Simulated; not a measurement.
## PtSe2/PtSe2 (1T bilayer): the gap up the ladder of methods

Aim: the gap of PtSe2/PtSe2 (1T bilayer) at several levels of theory on one structure, with the time that each takes.

Program: an electronic-structure code. Level of theory: density functionals, hybrids and G0W0, plane waves, PAW. Results are calculated unless marked as measured.

This is a report of a sequence of runs, with most program output left out.

In doubt: masses and optical values from hybrid runs of this build are listed as unsure (step 6), which bears on the screening that GW takes from such a start.

## 1. The structure

The cell holds 6 atoms: 2 Pt and 4 Se. Its edges and angles: a = 3.722 Å, b = 3.722 Å, c = 39.000 Å, α = 90.0°, β = 90.0°, γ = 120.0°. It derives from Pt1Se2. Regions: layer 1 (PtSe2), 3 atoms (1 Pt and 2 Se); layer 2 (PtSe2), 3 atoms (1 Pt and 2 Se). Vacuum lies along c.

The structure was relaxed with PBE-D3(BJ). At the settings of the band run the largest force is still 0.11 eV/Å. The runs that relaxed it are not among those shown. Spin-orbit coupling is left out unless a step names it. The Coulomb interaction is cut off across the vacuum.

The logs state that the PAW files were generated under PBE.

## 2. PBE on the 6×6×1 mesh

Levels along a band path and on the mesh show where this functional puts the band edges.

This step: DFT, PBE, plane waves, PAW; PAW set soft_1.

input.yaml reads:

```yaml
crystal:
  lattice:
    - [3.7216582853, 0.0, 0.0]
    - [-1.8608291427, 3.2230506193, 0.0]
    - [0.0, 0.0, 39.0]
  atoms:
    - { symbol: Pt, position: [0.0, 0.0, 0.4328692957] }
    - { symbol: Se, position: [0.3333333333, 0.6666666667, 0.4662805225] }
    - { symbol: Se, position: [0.6666666667, 0.3333333333, 0.3989890657] }
    - { symbol: Pt, position: [0.3333333333, 0.6666666667, 0.5671446757] }
    - { symbol: Se, position: [0.0, 0.0, 0.6010109343] }
    - { symbol: Se, position: [0.6666666667, 0.3333333333, 0.5335265406] }
  periodic: [true, true, false]
kpoints:
  mp_grid: { grid: [6, 6, 1] }
  band_path:
    path:
      - [0, 0, 0]
      - [0.5, 0, 0]
      - [0.3333333333333, 0.3333333333333, 0]
      - [0, 0, 0]
    npoints: 10
hamiltonian:
  xc: pbe
  pseudopotentials: { kind: paw, paw: { folder: soft_1 } }
scf:
  occupations: { method: fermi_dirac, width: 0.02 }
  n_extra_bands: 6
output:
  eigenvalues: true
  forces: true
  stress: true
  write_density: true
  write_potential: true
  elf: true
  volumetric_format: npy
```

Run with:

```console
$ dft run input.yaml --threads 3 --pin off --max-ram 92160MiB --backend cuda --events-out ev --progress --plain --runs-dir out --devices 1 --max-vram 13GiB
```

Wall time 12 s (1 × NVIDIA H100 80GB HBM3 (shared by 6 runs) with 3 threads of AMD EPYC 7R13 (Zen 3), shared host); peak memory 1.1 GiB; 10 s of CPU time.

This step gave:

```
filled bands                    : 50
gap                             : 0.4395 eV
valence top at                  : k = (0.067, 0.067, 0.000)
conduction bottom at            : k = (0.250, 0.000, 0.000)
least direct gap                : 1.076 eV
cell height                     : 39.00 Å
thickness between outer atoms   : 7.879 Å
ionisation potential (top face) : 4.900 eV
electron affinity (top face)    : 4.461 eV
```

Over mesh and path the gap is 0.439 eV, from k = (0.067, 0.067, 0.000) to k = (0.250, 0.000, 0.000). The least direct gap found is 1.076 eV, at k = (0.200, 0.000, 0.000). On the 6×6×1 mesh alone the same run gives 0.859 eV, so that mesh misses an edge of PBE: 0.859 − 0.439 = +0.420 eV. The program's warnings for this run: xc potential rough in thin density.

## 3. PBE+SOC on the 6×6×1 mesh

This run has two-component orbitals with spin-orbit coupling.

This step: DFT, PBE with spin-orbit coupling, plane waves, PAW; PAW set soft_1.

input.yaml, the sections that differ from step 2:

```yaml
kpoints:
  mp_grid: { grid: [6, 6, 1] }
  band_path:
    path:
      - [0.0, 0.0, 0.0]
      - [0.5, 0.0, 0.0]
      - [0.3333333333, 0.3333333333, 0.0]
      - [0.0666666667, 0.0666666667, 0.0]
      - [0.25, 0.0, 0.0]
      - [0.2, 0.0, 0.0]
    npoints: 1
hamiltonian:
  xc: pbe
  pseudopotentials: { kind: paw_fr, paw: { folder: soft_1 } }
scf:
  occupations: { method: fermi_dirac, width: 0.02 }
  n_extra_bands: 12
magnetization:
  noncollinear: true
  spin_orbit: true
# crystal, output: as in step 2
```

The job ended after 14 s (1 × NVIDIA H100 80GB HBM3 (shared by 6 runs) with 3 threads; peak memory 1.5 GiB; 23 s of CPU time).

This step gave:

```
gap                             : 0.3919 eV
valence top at                  : k = (0.067, 0.067, 0.000)
conduction bottom at            : k = (0.250, 0.000, 0.000)
least direct gap                : 0.9898 eV
cell height                     : 39.00 Å
thickness between outer atoms   : 7.879 Å
ionisation potential (top face) : 4.831 eV
electron affinity (top face)    : 4.439 eV
```

Over mesh and listed points the gap is 0.392 eV, from k = (0.067, 0.067, 0.000) to k = (0.250, 0.000, 0.000). The least direct gap found is 0.990 eV, at k = (0.200, 0.000, 0.000). On the 6×6×1 mesh alone the same run gives 0.793 eV, so that mesh misses an edge of PBE+SOC: 0.793 − 0.392 = +0.401 eV. PBE+SOC against PBE: 0.392 − 0.439 = −0.047 eV, with the same mesh, set of files (read in its fully relativistic form for the spin-orbit run) and cutoff, and both edges at the same k points. The spin-orbit run sees mesh and listed points alone, so its gap is an upper bound: the coupling can move an edge off these points, the more so as this crystal has no centre of inversion, and the change over the zone, its sign included where it is small, is not known. The program's warnings for this run: xc potential rough in thin density.

## 4. HSE06 on the 6×6×1 mesh

HSE06 mixes in a quarter of exact exchange at short range.

This step: DFT, HSE06, plane waves, PAW; PAW set soft_1.

input.yaml, the sections that differ from step 3:

```yaml
hamiltonian:
  xc: hse06
  pseudopotentials: { kind: paw, paw: { folder: soft_1 } }
scf:
  occupations: { method: fixed }
  n_extra_bands: 6
output:
  eigenvalues: true
# crystal, kpoints: as in step 3
# magnetization: removed
```

Run time: 52 s. Hardware: 1 × NVIDIA H100 80GB HBM3 (shared by 6 runs) with 3 threads; peak memory 2 GiB; 77 s of CPU time.

Numbers from this step:

| Quantity | Value |
| --- | --- |
| gap | 0.9097 eV |
| valence top at | k = (0.067, 0.067, 0.000) |
| conduction bottom at | k = (0.250, 0.000, 0.000) |
| least direct gap | 1.591 eV |
| ionisation potential (top face) | 5.280 eV |
| electron affinity (top face) | 4.370 eV |
| exact-exchange fraction | 0.25 |

Over mesh and listed points the gap is 0.910 eV, from k = (0.067, 0.067, 0.000) to k = (0.250, 0.000, 0.000). The least direct gap found is 1.591 eV, at k = (0.200, 0.000, 0.000). On the 6×6×1 mesh alone the same run gives 1.401 eV, so that mesh misses an edge of HSE06: 1.401 − 0.910 = +0.491 eV. HSE06 against PBE: 0.910 − 0.439 = +0.471 eV, with the same mesh, files and cutoff, and both edges at the same k points.

## 5. G0W0@PBE, 6×6×1 mesh, 760 empty bands, screening to 80 eV, PAW set soft_1 files

G0W0 replaces the xc potential by a self-energy built once from the orbitals of the start. Levels are corrected in the window of bands that the input names, at points of the mesh.

This step: G0W0 on PBE, plane waves, PAW; PAW set soft_1.

Changes to input.yaml since step 4:

```diff
@@ -15,13 +15,4 @@
   mp_grid: { grid: [6, 6, 1] }
-  band_path:
-    path:
-      - [0.0, 0.0, 0.0]
-      - [0.5, 0.0, 0.0]
-      - [0.3333333333, 0.3333333333, 0.0]
-      - [0.0666666667, 0.0666666667, 0.0]
-      - [0.25, 0.0, 0.0]
-      - [0.2, 0.0, 0.0]
-    npoints: 1
 hamiltonian:
-  xc: hse06
+  xc: pbe
   pseudopotentials: { kind: paw, paw: { folder: soft_1 } }
@@ -29,4 +20,8 @@
   occupations: { method: fixed }
-  n_extra_bands: 6
-output:
-  eigenvalues: true
+  convergence: { dr2_threshold: 1.0e-10 }
+gw:
+  n_empty_bands: 760
+  ecut_chi: 80.0
+  qp_bands: [v2, c2]
+  qp_kpoints: band_edges
+  screening: { model: contour_deformation }
```

Wall time 65 s (1 × NVIDIA H100 80GB HBM3 (shared by 6 runs) with 3 threads); peak memory 2.8 GiB; 93 s of CPU time.

Numbers from this step:

```
bands summed                                    : 810
plane waves in the screening matrix             : 771
G0W0 gap over the corrected points              : 1.418 eV
k of the valence top                            : 0, 0.1667, 0
k of the conduction bottom                      : 0.3333, 0.3333, 0
starting gap on the mesh                        : 0.8585 eV
Z at the valence top                            : 0.7197
Z at the conduction bottom                      : 0.7182
least direct G0W0 gap over the corrected points : 1.618 eV
```

Over 6 of 7 irreducible mesh points the G0W0 gap is 1.418 eV, from k = (0.000, 0.167, 0.000) to k = (0.333, 0.333, 0.000). The PBE gap of this run on the mesh is 0.859 eV. The two states that bound the G0W0 gap lie that far apart at the start, so the correction of the gap is 1.418 − 0.859 = +0.559 eV.

## 6. G0W0@HSE06, 6×6×1 mesh, 353 empty bands, screening to 48 eV, PAW set soft_1 files

This step: G0W0 on HSE06, plane waves, PAW; PAW set soft_1.

Changes to input.yaml since step 5:

```diff
@@ -16,3 +16,3 @@
 hamiltonian:
-  xc: pbe
+  xc: hse06
   pseudopotentials: { kind: paw, paw: { folder: soft_1 } }
@@ -20,6 +20,5 @@
   occupations: { method: fixed }
-  convergence: { dr2_threshold: 1.0e-10 }
 gw:
-  n_empty_bands: 760
-  ecut_chi: 80.0
+  n_empty_bands: 353
+  ecut_chi: 48
   qp_bands: [v2, c2]
```

Elapsed: 2.5 min, on 1 × NVIDIA H100 80GB HBM3 (shared by 6 runs) with 3 threads; peak memory 2.8 GiB; 3.2 min of CPU time.

This step gave:

- bands summed: 403
- plane waves in the screening matrix: 345
- G0W0 gap over the corrected points: 1.710 eV
- k of the valence top: 0, 0.1667, 0
- k of the conduction bottom: 0.3333, 0.3333, 0
- starting gap on the mesh: 1.401 eV
- Z at the valence top: 0.7609
- Z at the conduction bottom: 0.7588
- least direct G0W0 gap over the corrected points: 1.911 eV

Over 6 of 7 irreducible mesh points the G0W0 gap is 1.710 eV, from k = (0.000, 0.167, 0.000) to k = (0.333, 0.333, 0.000). The HSE06 gap of this run on the mesh is 1.401 eV. The two states that bound the G0W0 gap lie that far apart at the start, so the correction of the gap is 1.710 − 1.401 = +0.309 eV. G0W0@HSE06 against G0W0@PBE with 810 bands: 1.710 − 1.418 = +0.292 eV. The runs also differ in empty bands (760 and 353) and screening cutoff (eV) (80.0 and 48), so how much of this comes from the start alone is not known.

## 7. The ladder

Each gap is the least one over the points named; times are wall times on shared hosts, not benchmarks. A G0W0 time includes the run's own self-consistent start. Runs with listed points see these and the mesh alone, so an edge that moves elsewhere is missed. Rows marked * are further runs, not shown as steps, whose inputs differ from the G0W0 step on the same start in the columns given; solver thresholds can differ too.

| level | mesh | files, cutoff | bands summed, screening | points | gap (eV) | valence top | conduction bottom | least direct gap (eV) | time |
| --- | --- | --- | --- | --- | --- | --- | --- | --- | --- |
| PBE | 6×6×1 | soft_1 PAW, 420 eV | - | mesh and path | 0.439 | (0.067, 0.067, 0.000) | (0.250, 0.000, 0.000) | 1.076 | 12 s |
| PBE+SOC | 6×6×1 | soft_1 PAW, 420 eV | - | mesh and listed points | 0.392 | (0.067, 0.067, 0.000) | (0.250, 0.000, 0.000) | 0.990 | 14 s |
| HSE06 | 6×6×1 | soft_1 PAW, 420 eV | - | mesh and listed points | 0.910 | (0.067, 0.067, 0.000) | (0.250, 0.000, 0.000) | 1.591 | 52 s |
| G0W0@PBE* | 6×6×1 | soft_1 PAW, 420 eV | 360, 44 eV | 6 of 7 irreducible mesh points | 1.356 | (0.000, 0.167, 0.000) | (0.333, 0.333, 0.000) | 1.566 | 55 s |
| G0W0@PBE | 6×6×1 | soft_1 PAW, 420 eV | 810, 80 eV | 6 of 7 irreducible mesh points | 1.418 | (0.000, 0.167, 0.000) | (0.333, 0.333, 0.000) | 1.618 | 65 s |
| G0W0@HSE06 | 6×6×1 | soft_1 PAW, 420 eV | 403, 48 eV | 6 of 7 irreducible mesh points | 1.710 | (0.000, 0.167, 0.000) | (0.333, 0.333, 0.000) | 1.911 | 2.5 min |

## 8. Summary of results

```json
{
  "PBE, over mesh and path": "0.439 eV",
  "PBE+SOC, over mesh and listed points": "0.392 eV",
  "HSE06, over mesh and listed points": "0.910 eV",
  "G0W0@PBE (810 bands, 6×6×1), over 6 of 7 irreducible mesh points": "1.418 eV",
  "G0W0@HSE06, over 6 of 7 irreducible mesh points": "1.710 eV",
  "known limits": "finite bands, screening cutoff and k mesh; no spin-orbit coupling in G0W0; no spin polarisation"
}
```

What this shows: The rows run from 0.392 eV (PBE+SOC) to 1.710 eV (G0W0@HSE06). They differ in bands and screening cutoff of G0W0 and the points over which the gap was sought as well as in level, so only pairs that share these are like for like. PBE+SOC against PBE: 0.392 − 0.439 = −0.047 eV, with the same mesh, set of files (read in its fully relativistic form for the spin-orbit run) and cutoff, and both edges at the same k points. The spin-orbit run sees mesh and listed points alone, so its gap is an upper bound: the coupling can move an edge off these points, the more so as this crystal has no centre of inversion, and the change over the zone, its sign included where it is small, is not known. HSE06 against PBE: 0.910 − 0.439 = +0.471 eV, with the same mesh, files and cutoff, and both edges at the same k points. G0W0@PBE (810 bands, 6×6×1) moves the gap of its own start on the mesh by 1.418 − 0.859 = +0.559 eV, between the same two levels. Over mesh and path, PBE puts the valence top at k = (0.067, 0.067, 0.000) and conduction bottom at k = (0.250, 0.000, 0.000), where no G0W0 correction was computed. The G0W0 gap over the whole zone is therefore not known from this run; at its settings it can only be equal to or under the 1.418 eV found, and no correction is carried over from another point. For the start itself the gap is 0.439 eV over mesh and path and 0.859 eV on the mesh of the G0W0 run. G0W0@HSE06 moves the gap of its own start on the mesh by 1.710 − 1.401 = +0.309 eV, between the same two levels. Over mesh and listed points, HSE06 puts the valence top at k = (0.067, 0.067, 0.000) and conduction bottom at k = (0.250, 0.000, 0.000), where no G0W0 correction was computed. The G0W0 gap over the whole zone is therefore not known from this run; at its settings it can only be equal to or under the 1.710 eV found, and no correction is carried over from another point. For the start itself the gap is 0.910 eV over mesh and listed points and 1.401 eV on the mesh of the G0W0 run. What spin-orbit coupling does to the G0W0 levels was not computed, so no sum with the G0W0 gap is formed. For G0W0@PBE: from 360 bands and 44 eV to 810 bands and 80 eV the gap moves by 1.418 − 1.356 = +0.062 eV; bands and screening cutoff rise together, so their parts are not told apart. Two runs can't test a law of convergence, so the limit is not known. The other G0W0 rows are shown at one basis each (403 bands), so their distance from the limit is not known here. The G0W0 runs are scalar-relativistic. The runs have no spin polarisation, and the cell holds Pt; whether a magnetic state lies lower is not shown here. Where d states form a band edge, one-shot GW is known to depend on its start; the orbital character of the edges was not analysed here. No pair of G0W0 runs that differ in the mesh alone is shown (6×6×1 is a supercell whose nearest images lie 22 Å apart), so the error from the mesh is not known here. G0W0 is shown with one set of atomic data (soft_1 PAW), so the error from the files is not known here.

[Paths, hosts, dates, memory and timing lines, banners, echoed tables and standing remarks are left out of the program output.]

[Logs are printed without paths, hosts, clocks, repeated set-up lines and the standing remarks that a program may print on its own settings, such as how far it seeks lower states.]

[Runs of the session that timed out or met a known fault of the program may be left out.]

[Cells called generated may have been cut or substituted from an entry of the Crystallography Open Database or the Materials Project.]

[Hosts, paths, dates, database ids (printed as entryN), source tags and the programs' standing remarks are cut or masked in the printed files.]
